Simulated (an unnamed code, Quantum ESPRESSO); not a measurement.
# F-SnSn-F chair, 1 layer: biaxial strain by an ASE script, part 2 of 2

How do the band edges of F-SnSn-F chair, 1 layer move against the vacuum when the sheet is stretched?

Quantum ESPRESSO 7.5; plane-wave DFT, PBE, GBRV ultrasoft pseudopotentials; geometry by the unnamed code with PAW datasets.

So far: Starting point; Geometry from the unnamed code.

### Step 3. The script

Under ESM bc1 levels count from the vacuum, or from the mean of the two vacuum levels where the sheet has a dipole, so band edges at unlike strains can be compared.

Level of this step: plane-wave DFT, PBE, GBRV ultrasoft pseudopotentials (Quantum ESPRESSO 7.5).

File run.py:

```python
import json
import numpy as np
from ase import Atoms
from ase.calculators.espresso import Espresso, EspressoProfile

profile = EspressoProfile(command='mpirun -n 4 pw.x -nk 4', pseudo_dir='../pseudo')
pseudopotentials = {'F': 'f_pbe_v1.4.uspp.F.UPF', 'Sn': 'sn_pbe_v1.4.uspp.F.UPF'}
system = {'ecutwfc': 40, 'ecutrho': 200, 'occupations': 'smearing', 'smearing': 'fd', 'degauss': 0.002}


def calculator(name, kpts, **extra):
    data = dict(control=dict(tprnfor=True, verbosity='high', disk_io='none'),
                system=system | extra,
                electrons=dict(conv_thr=1e-09, mixing_beta=0.4, mixing_mode='plain',
                               electron_maxstep=100))
    return Espresso(profile=profile, directory=name, pseudopotentials=pseudopotentials, kpts=kpts, input_data=data)


def centre(atoms):
    z = atoms.positions[:, 2]
    atoms.positions[:, 2] -= (z.max() + z.min()) / 2  # ESM wants the slab about z = 0
    return atoms

sheet = Atoms(
    ['F', 'Sn', 'Sn', 'F'],
    scaled_positions=[
        [0.6666666667, 0.3333333333, 0.3878223433],
        [0.6666666667, 0.3333333333, 0.4867570616],
        [0.3333333333, 0.6666666667, 0.5132429276],
        [0.3333333333, 0.6666666667, 0.6121776675]],
    cell=[
        [5.023865481542, 0.000000000000, 0.000000000000],
        [-2.511932740771, 4.350795132211, 0.000000000000],
        [0.000000000000, 0.000000000000, 19.846666666700]],
    pbc=True)

rows = []
for strain in [-0.03, -0.015, 0.0, 0.015, 0.03]:
    atoms = sheet.copy()
    atoms.set_cell(sheet.cell.array * [[1 + strain], [1 + strain], [1]], scale_atoms=True)
    atoms = centre(atoms)
    atoms.calc = calculator(f's{strain:+.3f}', (12, 12, 1), assume_isolated='esm', esm_bc='bc1', nbnd=25)
    energy = atoms.get_potential_energy()
    levels = np.array([atoms.calc.get_eigenvalues(kpt=i) for i in range(len(atoms.calc.get_ibz_k_points()))])
    top, bottom = levels[:, 20].max(), levels[:, 21].min()
    direct = (levels[:, 21] - levels[:, 20]).min()
    rows.append([strain, energy, top, bottom, direct])
    print(f'strain {strain:+.3f}: E = {energy:.5f} eV, valence top {top:.3f}, conduction bottom {bottom:.3f}, '
          f'gap {bottom - top:.3f}, least direct gap {direct:.3f} eV')

x, energy, top, bottom, direct = np.array(rows).T
area = np.linalg.norm(np.cross(*sheet.cell[:2]))
stiffness = np.polyfit(x, energy, 2)[0] / area * 16.0218  # C11 + C12, heights clamped
print(f'valence and conduction edges move by {np.polyfit(x, top, 1)[0]:.2f} and {np.polyfit(x, bottom, 1)[0]:.2f} eV per unit biaxial strain')
print(f'C11 + C12 with clamped heights: {stiffness:.1f} N/m')
json.dump(dict(rows=rows, stiffness=stiffness), open('result.json', 'w'))
```

The run is started by

```sh
$ OMP_NUM_THREADS=1 python run.py
```

Log:

```text
strain -0.030: E = -5657.06102 eV, valence top -7.046, conduction bottom -7.046, gap 0.000, least direct gap 0.000 eV
strain -0.015: E = -5657.09029 eV, valence top -6.995, conduction bottom -6.995, gap 0.000, least direct gap 0.000 eV
strain +0.000: E = -5657.09870 eV, valence top -6.940, conduction bottom -6.940, gap 0.000, least direct gap 0.000 eV
strain +0.015: E = -5657.08950 eV, valence top -6.883, conduction bottom -6.883, gap 0.000, least direct gap 0.000 eV
strain +0.030: E = -5657.06563 eV, valence top -6.824, conduction bottom -6.824, gap 0.000, least direct gap 0.000 eV
valence and conduction edges move by 3.70 and 3.70 eV per unit biaxial strain
C11 + C12 with clamped heights: 28.8 N/m
```

The input that ASE wrote for the first run, and its log:

```
&CONTROL
   verbosity        = 'high'
   tprnfor          = .true.
   disk_io          = 'none'
   pseudo_dir       = '../pseudo'
/
&SYSTEM
   nbnd             = 25
   ecutwfc          = 40
   ecutrho          = 200
   occupations      = 'smearing'
   degauss          = 0.002
   smearing         = 'fd'
   assume_isolated  = 'esm'
   esm_bc           = 'bc1'
   ntyp             = 2
   nat              = 4
   ibrav            = 0
/
&ELECTRONS
   electron_maxstep = 100
   conv_thr         = 1e-09
   mixing_mode      = 'plain'
   mixing_beta      = 0.4
/
&IONS
/
&CELL
/
&FCP
/
&RISM
/
ATOMIC_SPECIES
F 18.998403163 f_pbe_v1.4.uspp.F.UPF
Sn 118.71 sn_pbe_v1.4.uspp.F.UPF

K_POINTS automatic
12 12 1  0 0 0

CELL_PARAMETERS angstrom
4.87314951709574 0.00000000000000 0.00000000000000
-2.43657475854787 4.22027127824467 0.00000000000000
0.00000000000000 0.00000000000000 19.84666666670000

ATOMIC_POSITIONS angstrom
F 2.4365747588 1.4067570926 -2.2263526671  
Sn 2.4365747588 1.4067570926 -0.2628282913  
Sn -0.0000000002 2.8135141856 0.2628278626  
F -0.0000000002 2.8135141856 2.2263526671
```

```text
Program PWSCF v.7.5 starts
[citation notice left out]

     Parallel version (MPI & OpenMP), running on       4 processor cores
     Number of MPI processes:                 4
     Threads/MPI process:                     1

     MPI processes distributed on     1 nodes
[... 1 line left out ...]

Warning: card &CELL ignored
Warning: card &FCP ignored
Warning: card &RISM ignored

     Current dimensions of program PWSCF are:
     Max number of different atomic species (ntypx) = 10
     Max number of k-points (npk) =  40000
     Max angular momentum in pseudopotentials (lmaxx) =  4
     Message from routine setup:
     using ibrav=0 with symmetry is DISCOURAGED, use correct ibrav instead

     K-points division:     npool     =       4
     Subspace diagonalization in iterative solution of the eigenvalue problem:
     a serial algorithm will be used

     G-vector sticks info
     --------------------
     sticks:   dense  smooth     PW     G-vecs:    dense   smooth      PW
     Sum        1159     931    265               131551    94081   14397

     Using Slab Decomposition

     bravais-lattice index     =            0
     lattice parameter (alat)  =       9.2089  a.u.
     unit-cell volume          =    2754.4461 (a.u.)^3
     number of atoms/cell      =            4
     number of atomic types    =            2
     number of electrons       =        42.00
     number of Kohn-Sham states=           25
     kinetic-energy cutoff     =      40.0000  Ry
     charge density cutoff     =     200.0000  Ry
     scf convergence threshold =      1.0E-09
     mixing beta               =       0.4000
     number of iterations used =            8  plain     mixing
     Exchange-correlation=  SLA  PW   PBX  PBC
                           (   1   4   3   4   0   0   0)

     Effective Screening Medium Method
     =================================
     Boundary Conditions: Vacuum-Slab-Vacuum
     total charge in unit cell        =   0.0000
     grid points for fit at edges     =        4

[... 10 lines left out ...]
     PseudoPot. # 1 for F  read from file:
     ../pseudo/f_pbe_v1.4.uspp.F.UPF
     Pseudo is Ultrasoft, Zval =  7.0
     Generated by new atomic code, or converted to UPF format
     Using radial grid of  799 points,  4 beta functions with:
                l(1) =   0
                l(2) =   0
                l(3) =   1
                l(4) =   1
     Q(r) pseudized with  8 coefficients,  rinner =    0.950   0.950   0.950

     PseudoPot. # 2 for Sn read from file:
     ../pseudo/sn_pbe_v1.4.uspp.F.UPF
     Pseudo is Ultrasoft + core correction, Zval = 14.0
     Generated by new atomic code, or converted to UPF format
     Using radial grid of  891 points,  6 beta functions with:
                l(1) =   0
                l(2) =   0
                l(3) =   1
                l(4) =   1
                l(5) =   2
                l(6) =   2
[... 662 lines left out ...]
     estimated scf accuracy    <          1.1E-10 Ry
     smearing contrib. (-TS)   =      -0.00005689 Ry
     internal energy E=F+TS    =    -415.78629579 Ry

     The total energy is F=E-TS. E is the sum of the following terms:
     one-electron contribution =     637.31765716 Ry
     hartree contribution      =    -312.38295678 Ry
     xc contribution           =    -104.66690076 Ry
     ewald contribution        =    -636.05409540 Ry

     convergence has been achieved in  16 iterations

     negative rho (up, down):  2.916E-04 0.000E+00

     Forces acting on atoms (cartesian axes, Ry/au):

     atom    1 type  1   force =     0.00000000    0.00000000   -0.00175855
     atom    2 type  2   force =     0.00000000    0.00000000   -0.00439699
     atom    3 type  2   force =     0.00000000    0.00000000    0.00439699
     atom    4 type  1   force =    -0.00000000    0.00000000    0.00175855
     The non-local contrib.  to forces
     atom    1 type  1   force =     0.00000000    0.00000000    1.43906309
     atom    2 type  2   force =    -0.00000000   -0.00000000   -0.18369426
     atom    3 type  2   force =     0.00000000   -0.00000000    0.18369426
     atom    4 type  1   force =     0.00000000    0.00000000   -1.43906309
     The ionic contribution  to forces
     atom    1 type  1   force =    -0.00000000    0.00000000  -47.23141274
     atom    2 type  2   force =    -0.00000000    0.00000000   -3.57424203
     atom    3 type  2   force =     0.00000000   -0.00000000    3.57424611
     atom    4 type  1   force =     0.00000000   -0.00000000   47.23140866
     The local contribution  to forces
     atom    1 type  1   force =    -0.00000003    0.00000002   45.79057790
     atom    2 type  2   force =    -0.00000004    0.00000002    3.75267952
     atom    3 type  2   force =     0.00000003   -0.00000002   -3.75259822
     atom    4 type  1   force =     0.00000003   -0.00000001  -45.79057835
     The core correction contribution to forces
     atom    1 type  1   force =     0.00000000    0.00000000    0.00000000
     atom    2 type  2   force =    -0.00000000    0.00000000    0.00091163
     atom    3 type  2   force =     0.00000000   -0.00000000   -0.00090495
     atom    4 type  1   force =     0.00000000    0.00000000    0.00000000
     The Hubbard contrib.    to forces
     atom    1 type  1   force =     0.00000000    0.00000000    0.00000000
     atom    2 type  2   force =     0.00000000    0.00000000    0.00000000
     atom    3 type  2   force =     0.00000000    0.00000000    0.00000000
     atom    4 type  1   force =     0.00000000    0.00000000    0.00000000
     The SCF correction term to forces
     atom    1 type  1   force =    -0.00000000    0.00000000    0.00001094
     atom    2 type  2   force =    -0.00000000    0.00000000   -0.00000581
     atom    3 type  2   force =     0.00000000   -0.00000000    0.00000581
     atom    4 type  1   force =     0.00000000   -0.00000000   -0.00001094

     Total force =     0.006697     Total SCF correction =     0.000018
     Message from routine punch:
     Nothing written, as per user request (disk_io='none')

[... 1 line left out ...]

[... 1 line left out ...]

[... 1 line left out ...]

[... 3 lines left out ...]

[... 1 line left out ...]

[... 2 lines left out ...]

[... 1 line left out ...]

[... 1 line left out ...]

=------------------------------------------------------------------------------=
   JOB DONE.
=------------------------------------------------------------------------------=
```

Read from the output:

| Property | Result |
| --- | --- |
| biaxial stiffness | 28.83 N/m |

Band edge from the vacuum level against biaxial strain:

| biaxial strain (%) | valence top (eV) | conduction bottom (eV) |
| --- | --- | --- |
| -3.00 | -7.05 | -7.05 |
| -1.50 | -6.99 | -6.99 |
| 0.00 | -6.94 | -6.94 |
| 1.50 | -6.88 | -6.88 |
| 3.00 | -6.82 | -6.82 |

Table of gap by biaxial strain:

| biaxial strain (%) | on the mesh (eV) | least direct (eV) |
| --- | --- | --- |
| -3.00 | 0 | 0 |
| -1.50 | 0 | 0 |
| 0.00 | 0 | 0 |
| 1.50 | 0 | 0 |
| 3.00 | 0 | 0 |

Table of energy over the lowest by biaxial strain:

| biaxial strain (%) | energy over the lowest (meV) |
| --- | --- |
| -3.00 | 37.7 |
| -1.50 | 8.42 |
| 0.00 | 0 |
| 1.50 | 9.20 |
| 3.00 | 33.1 |

### Step 4. The script: vdW-DF-cx, GBRV ultrasoft

Level of this step: plane-wave DFT, vdW-DF-cx, GBRV ultrasoft pseudopotentials made under PBE (Quantum ESPRESSO 7.5). input_dft overrides the functional of the files.

run.py is the input of step 3 with these lines changed:

```diff
@@ -7,3 +7,3 @@
 pseudopotentials = {'F': 'f_pbe_v1.4.uspp.F.UPF', 'Sn': 'sn_pbe_v1.4.uspp.F.UPF'}
-system = {'ecutwfc': 40, 'ecutrho': 200, 'occupations': 'smearing', 'smearing': 'fd', 'degauss': 0.002}
+system = {'ecutwfc': 40, 'ecutrho': 200, 'input_dft': 'vdw-df-cx', 'occupations': 'smearing', 'smearing': 'fd', 'degauss': 0.002}
```

The run is started by

```sh
$ OMP_NUM_THREADS=1 python run.py
```

Log:

```text
strain -0.030: E = -5650.26612 eV, valence top -7.109, conduction bottom -7.109, gap 0.000, least direct gap 0.000 eV
strain -0.015: E = -5650.27250 eV, valence top -7.055, conduction bottom -7.055, gap 0.000, least direct gap 0.000 eV
strain +0.000: E = -5650.25983 eV, valence top -6.998, conduction bottom -6.998, gap 0.000, least direct gap 0.000 eV
strain +0.015: E = -5650.23119 eV, valence top -6.939, conduction bottom -6.939, gap 0.000, least direct gap 0.000 eV
strain +0.030: E = -5650.18941 eV, valence top -6.878, conduction bottom -6.878, gap 0.000, least direct gap 0.000 eV
valence and conduction edges move by 3.84 and 3.84 eV per unit biaxial strain
C11 + C12 with clamped heights: 26.1 N/m
```

This step gave:

```
biaxial stiffness : 26.13 N/m
```

Band edge from the vacuum level against biaxial strain:

| biaxial strain (%) | valence top (eV) | conduction bottom (eV) |
| --- | --- | --- |
| -3.00 | -7.11 | -7.11 |
| -1.50 | -7.05 | -7.05 |
| 0.00 | -7.00 | -7.00 |
| 1.50 | -6.94 | -6.94 |
| 3.00 | -6.88 | -6.88 |

Table of gap by biaxial strain:

| biaxial strain (%) | on the mesh (eV) | least direct (eV) |
| --- | --- | --- |
| -3.00 | 0 | 0 |
| -1.50 | 0 | 0 |
| 0.00 | 0 | 0 |
| 1.50 | 0 | 0 |
| 3.00 | 0 | 0 |

The energy over the lowest by biaxial strain:

| biaxial strain (%) | energy over the lowest (meV) |
| --- | --- |
| -3.00 | 6.38 |
| -1.50 | 0 |
| 0.00 | 12.7 |
| 1.50 | 41.3 |
| 3.00 | 83.1 |

### Step 5. By hand

Under equal strain ε in the plane, E = A (C11 + C12) ε². From the points at ±1.5 %: d²E/dε² = (8.42 + 9.20 − 2 × 0.00) meV / 0.015² = 78 eV, and 78/(2 × 21.858 Å²) × 16.02 = 29 N/m.

### Step 6. Outcome

```json
{
 "C11 + C12, heights clamped, PBE, GBRV ultrasoft": "29 N/m",
 "C11 + C12, heights clamped, vdW-DF-cx, GBRV ultrasoft (made under PBE)": "26 N/m"
}
```

**Reading.** The sheet's biaxial stiffness comes to 29 N/m (PBE, GBRV ultrasoft). Valence and conduction bands touch at every strain; there is no gap. Heights are clamped under strain, which makes a sheet with several atomic planes too stiff. Zero strain is the PBE cell; under vdW-DF-cx the energy is lowest near -1.8 %, so its stiffness is taken away from its own minimum. Semilocal gaps are too small. Spin-orbit coupling is left out; depending on the atoms that carry the levels of interest, it can split and shift them by tens to hundreds of meV.

[Logs are printed without paths, hosts, clocks, repeated set-up lines and the standing remarks that a program may print on its own settings, such as how far it seeks lower states.]

[Hosts, paths, dates, database ids (printed as entryN), source tags and the programs' standing remarks are cut or masked in the printed files.]

[Maps of the electrostatic potential energy from the unnamed code leave out the sawtooth potential of an applied field or a dipole correction, so their vacuum need not be flat; planar profiles and work functions include it.]
